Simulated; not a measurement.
Entries from a set of simulations; values are calculated unless marked as measured.

```
Is Pt(111) film of 2 layers a stable metal?
1.0
     2.63978    0.00000    0.00000
    -1.31989    2.28612    0.00000
     0.00000    0.00000   28.32642
Pt
2
Direct
  0.00000 0.00000 0.19279
  0.33333 0.66667 0.27544
# method: DFT LDA, scalar-relativistic, plane waves, PAW
# program: unnamed code
# settings of one run: cutoff 420 eV, 9×9×1 k-mesh, Methfessel-Paxton occupations, smearing width 0.2 eV, 3×3×1 q-mesh
# cost: 6 runs, 2.9 min in all on 4 threads of Arm Neoverse V1, shared host (the runs of this entry)
# notes: Values taken over the cell’s volume include its vacuum. The program’s warnings: eigensolver not converged, symmetry narrowed by fft grid and vibrations at or below zero. No spin–orbit coupling, which matters for Pt. The structure is a hand-built model. The structure was built by hand as an ordered model, and its stability against other phases was not tested.
# phonon run of the rows without a label of their own: LDA, q 3×3×1, k 9×9×1
# softest mode on the q mesh: -26.2 cm⁻¹ at q = (0.333, 0, 0)
# highest frequency, solved or plainly interpolated: 210 cm⁻¹
```

[Logs are printed without paths, hosts, clocks, repeated set-up lines and the standing remarks that a program may print on its own settings, such as how far it seeks lower states.]

[Hosts, paths, dates, database ids (printed as entryN), source tags and the programs' standing remarks are cut or masked in the printed files.]
